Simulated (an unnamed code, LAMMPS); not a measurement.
**A faulty run on glassy 71SiO2-12Al2O3-17CaO (mol %) (74 atoms)**

Program: the unnamed code. The cell: 17 Si, 6 Al, 4 Ca and 47 O.

The input, input.yaml:

```yaml
crystal:
  lattice:
    - [9.84352, 0.0, 0.0]
    - [0.0, 9.84352, 0.0]
    - [0.0, 0.0, 9.84352]
  atoms:
    - { symbol: Si, position: [0.8669, 0.37878, 0.02573] }
    - { symbol: Si, position: [0.50758, 0.31903, 0.67432] }
    - { symbol: Si, position: [0.5526, 0.54423, 0.45608] }
    - { symbol: Si, position: [0.24928, 0.24568, 0.21304] }
    - { symbol: Si, position: [0.0598, 0.6047, 0.44012] }
    - { symbol: Si, position: [0.69399, 0.02811, 0.26113] }
    - { symbol: Si, position: [0.85748, 0.50263, 0.74942] }
    - { symbol: Si, position: [0.93052, 0.95605, 0.72221] }
    - { symbol: Si, position: [0.13932, 0.96776, 0.18352] }
    - { symbol: Si, position: [0.89859, 0.07101, 0.01046] }
    - { symbol: Si, position: [0.82319, 0.23827, 0.59812] }
    - { symbol: Si, position: [0.5513, 0.31903, 0.25476] }
    - { symbol: Si, position: [0.1591, 0.5788, 0.74885] }
    - { symbol: Si, position: [0.94988, 0.3281, 0.322] }
    - { symbol: Si, position: [0.48896, 0.81586, 0.13176] }
    - { symbol: Si, position: [0.70404, 0.74264, 0.70966] }
    - { symbol: Si, position: [0.30714, 0.62755, 0.2644] }
    - { symbol: Al, position: [0.92272, 0.86699, 0.37591] }
    [... 50 atom lines left out ...]
    - { symbol: O, position: [0.80398, 0.85881, 0.68881] }
    - { symbol: O, position: [0.36817, 0.77936, 0.2272] }
    - { symbol: O, position: [0.78437, 0.98445, 0.377] }
    - { symbol: O, position: [0.39114, 0.29717, 0.27383] }
    - { symbol: O, position: [0.82707, 0.21134, 0.96243] }
    - { symbol: O, position: [0.81208, 0.54761, 0.11424] }
kpoints:
  mp_grid: { grid: [1, 1, 1] }
hamiltonian:
  xc: pbe
scf:
  occupations: { method: gaussian, width: 0.05 }
  max_iter: 60
output:
  forces: true
basis:
  ecutwfc: "120 eV"
```

Command:

```sh
dft run input.yaml --threads 4 --pin off --max-ram 8192MiB --backend cpu --events-out ev --progress --plain --runs-dir out
```

Numbers of over 12 decimals in the logs are rounded to 6 here.

Output:

```text
Warning: basis.ecutwfc = 120 eV is below the records' recommended 420 eV, and the density's cutoff is lower with it unless basis.ecutrho_ratio is high enough to keep the records' density cutoff: compare with a run at a higher cutoff
Engine: dft, aarch64-unknown-linux-gnu
Pseudopotentials: kind: paw
Pseudopotential: Si, paw, valence charge 4, recommended cutoff 420 eV (normal), Si.paw
Pseudopotential: Al, paw, valence charge 3, recommended cutoff 420 eV (normal), Al.paw
Pseudopotential: Ca, paw, valence charge 10, recommended cutoff 420 eV (normal), Ca.paw
Pseudopotential: O, paw, valence charge 6, recommended cutoff 420 eV (normal), O.paw
[... 5 lines on functional and potentials left out ...]
Crystal: 74 atoms, lattice volume = 953.787 Å³
Basis set: ecut = 120 eV, 2897 PW (Γ), exchange–correlation on 72×72×72 points (8 copies of the dense FFT grid, shifted against one another)
Bands: 278, of which v1, the nominal top of the filled ones, is band 204 counted from 1 (203 counted from 0)
Symmetry: 1 space group operations
Space group: P1 (ITA 1), of the structure as read, at distance tolerance 9.8e-5 Å
k-points: 1
[... 9 lines on functional and potentials left out ...]
Initial density: superposition of atomic densities (neutral atoms: chi_scale 0, normalization atom), corrected by the library's trained network
Initial wavefunctions: pseudopotential atomic-orbital guess
Functional: x = pbe(κ = 0.804, μ = 0.219515), c = pbe(β = 0.066725)
SCF iter   1: F=—  HF=-46822.067051 eV  |F-HF|=—  |Δ(HF+E_count)|=         —  Δρ=4.15e-1  dr2=9.60e2  ethr=1.77e-3  ⟨swp⟩=7.0  Hψ=1279  notcnv=0  defer=49
preconditioner: auto → LDOS  [insulator: Δε(μ)=0.100 eV  Ē_g=14.968 eV  σ=0.050 eV  W_gap=0.84  n_scr=202 (ndim 8)  ℏωp=24.0 eV  f_vac=0.123  D(μ)=16.62/eV (n_scr^D=80)  ε∞_Penn≈3.6  β→1.0]
SCF iter   2: F=—  HF=-46483.724590 eV  |F-HF|=—  |Δ(HF+E_count)|=    3.38e2  Δρ=1.73e-1  dr2=2.66e2  ethr=1.77e-3  ⟨swp⟩=4.0  Hψ=892  notcnv=0  defer=65
preconditioner: auto → Resta (q_TF=auto, 2.368 Å⁻¹)  ε∞=2.8  [insulator: Δε(μ)=3.247 eV  Ē_g=15.484 eV  σ=0.050 eV  W_gap=1.00  n_scr=202 (ndim 8)  ℏωp=20.8 eV  f_vac=0.102  D(μ)=0.00/eV (n_scr^D=0)  ε∞_Penn≈2.8  vacuum switching on, ρ_ref=1.7e-2 e/Å³  β→0.5]
SCF iter   3: F=—  HF=-46379.231219 eV  |F-HF|=—  |Δ(HF+E_count)|=    1.04e2  Δρ=4.38e-2  dr2=1.20e1  ethr=1.77e-3  ⟨swp⟩=4.0  Hψ=638  notcnv=0  defer=24
automatic band count: iteration 3 solves 236 bands in place of 278: the levels show a gap, and the empty bands left out lie too high to hold charge; the band table lists the bands solved (type scf.n_extra_bands for more)
SCF iter   4: F=—  HF=-46377.877914 eV  |F-HF|=—  |Δ(HF+E_count)|=    1.35e0  Δρ=1.01e-2  dr2=1.00e0  ethr=1.77e-3  ⟨swp⟩=3.0  Hψ=425  notcnv=0  defer=28
SCF iter   5: F=—  HF=-46377.590985 eV  |F-HF|=—  |Δ(HF+E_count)|=   2.87e-1  Δρ=1.92e-3  dr2=3.61e-2  ethr=2.46e-4  ⟨swp⟩=2.0  Hψ=424  notcnv=0  defer=28
SCF iter   6: F=—  HF=-46377.584236 eV  |F-HF|=—  |Δ(HF+E_count)|=   6.75e-3  Δρ=5.20e-4  dr2=2.83e-3  ethr=8.84e-6  ⟨swp⟩=2.0  Hψ=395  notcnv=0  defer=28
SCF iter   7: F=—  HF=-46377.584826 eV  |F-HF|=—  |Δ(HF+E_count)|=   5.90e-4  Δρ=1.40e-4  dr2=2.54e-4  ethr=6.92e-7  ⟨swp⟩=2.0  Hψ=358  notcnv=0  defer=28
SCF iter   8: F=—  HF=-46377.612676 eV  |F-HF|=—  |Δ(HF+E_count)|=   2.78e-2  Δρ=9.15e-5  dr2=6.61e-5  ethr=6.22e-8  ⟨swp⟩=2.0  Hψ=440  notcnv=0  defer=28
SCF iter   9: F=—  HF=-46377.612672 eV  |F-HF|=—  |Δ(HF+E_count)|=   3.54e-6  Δρ=3.04e-5  dr2=6.09e-6  ethr=1.62e-8  ⟨swp⟩=2.0  Hψ=356  notcnv=0  defer=28
SCF iter  10: F=-46377.612674 eV  HF=-46377.612674 eV  |F-HF|=1.23e-7  |Δ(HF+E_count)|=   1.68e-6  Δρ=4.68e-6  dr2=2.12e-7  ethr=2.34e-10  ⟨swp⟩=4.0  Hψ=786  notcnv=0
SCF 1 converged in 10 iterations: F = -46377.612674 eV  dr2 = 2.12e-7
[...]
SCF converged after 10 iterations
Free energy (F): -46377.612674 eV
Harris-Foulkes:  -46377.612674 eV  (|F-HF|=1.23e-7)
Internal energy: -46377.612674 eV  (E = F + TS)
E sigma→0 (E₀):  -46377.612674 eV
Fermi energy:    6.375569 eV
--- Per-component energies (eV) ---
  E_band       = -2235.457153
  E_kinetic    = 11149.932379
  E_local      = -24413.758814  (includes V_loc(G=0)·N_el)
  E_nonlocal   = 1392.553897
  E_hartree    = 8670.871537
  E_xc         = -5714.706032
  E_vxc        = -6763.302945  (∫ρ·V_xc dr)
  E_paw        = -21467.294799  (= ΣΔE_a)
  E_vpaw       = -943.938492  (= ΣTr[D̂ρ^β])
  E_aug_tail   = 1.309831  (compensation charges beyond the density's cutoff)
  E_ewald      = -15996.520672
  E_smearing   = -0.000000  (= −TS)
  E_closure    = 0.000000  (closes the sum)
  Σ components = -46377.612674   (vs F -46377.612674, Δ=0.00e0)
--- Forces (eV/Å), atoms counted from 1 ---
  atom   1  Si     0.38878745    -0.63286323    -0.95491128
  atom   2  Si     2.64971527     1.52062201    -1.52263308
  atom   3  Si    -0.05531340    -0.15816880    -4.74830041
  atom   4  Si     0.18095132    -0.29324953    -2.50049437
  atom   5  Si    -2.64204492    -2.35044981     2.04917306
  atom   6  Si    -1.31138057     0.88160339    -6.53610652
  atom   7  Si    -0.51003286     2.57298152     5.45559768
  atom   8  Si    -3.83747841     2.66847504     2.03686968
  atom   9  Si    -2.24757673     6.48958573     2.30376769
  atom  10  Si     1.91169652     2.62725414     2.05132051
  atom  11  Si    -0.11830160     2.89552657     0.20050757
  atom  12  Si    -2.29934619     0.50461813    -2.11143397
  atom  13  Si    -3.80435647    -1.00764929    -3.21989964
  atom  14  Si     2.07839396     0.10385559    -2.16343952
[...]
atom  73  O      0.52004471     0.81664480    -3.69171200
  atom  74  O     -0.64937119     1.32198866     0.22587897
  max |Σ_I F_I| component: 1.94e-2 eV/Å
```

Elapsed: 2 s, on 4 threads of Arm Neoverse V2, shared host; peak memory 0.4 GiB.

In the SCF lines HF is the Harris–Foulkes energy and dr2 the Hartree energy of the density residual, in eV; the loop may stop once dr2 is under the threshold and the program's other checks hold. Hψ counts applications of the Hamiltonian.

Against a sound run (Kohn-Sham DFT, PBE, PAW (set soft_2), plane waves):

* r.m.s. difference of force components: 1374 meV/Å
* longest difference of force vectors: 4475 meV/Å
* force difference over r.m.s. force: 89.98 %

**Question.** What is wrong with this input, and how is it mended?

A cutoff far too low: basis.ecutwfc = "120 eV".

The fix is to take out basis.ecutwfc.

The run converged all the same, so the exit status doesn't show the fault.

[Logs are printed without paths, hosts, clocks, repeated set-up lines and the standing remarks that a program may print on its own settings, such as how far it seeks lower states.]

[Hosts, paths, dates, database ids (printed as entryN), source tags and the programs' standing remarks are cut or masked in the printed files.]
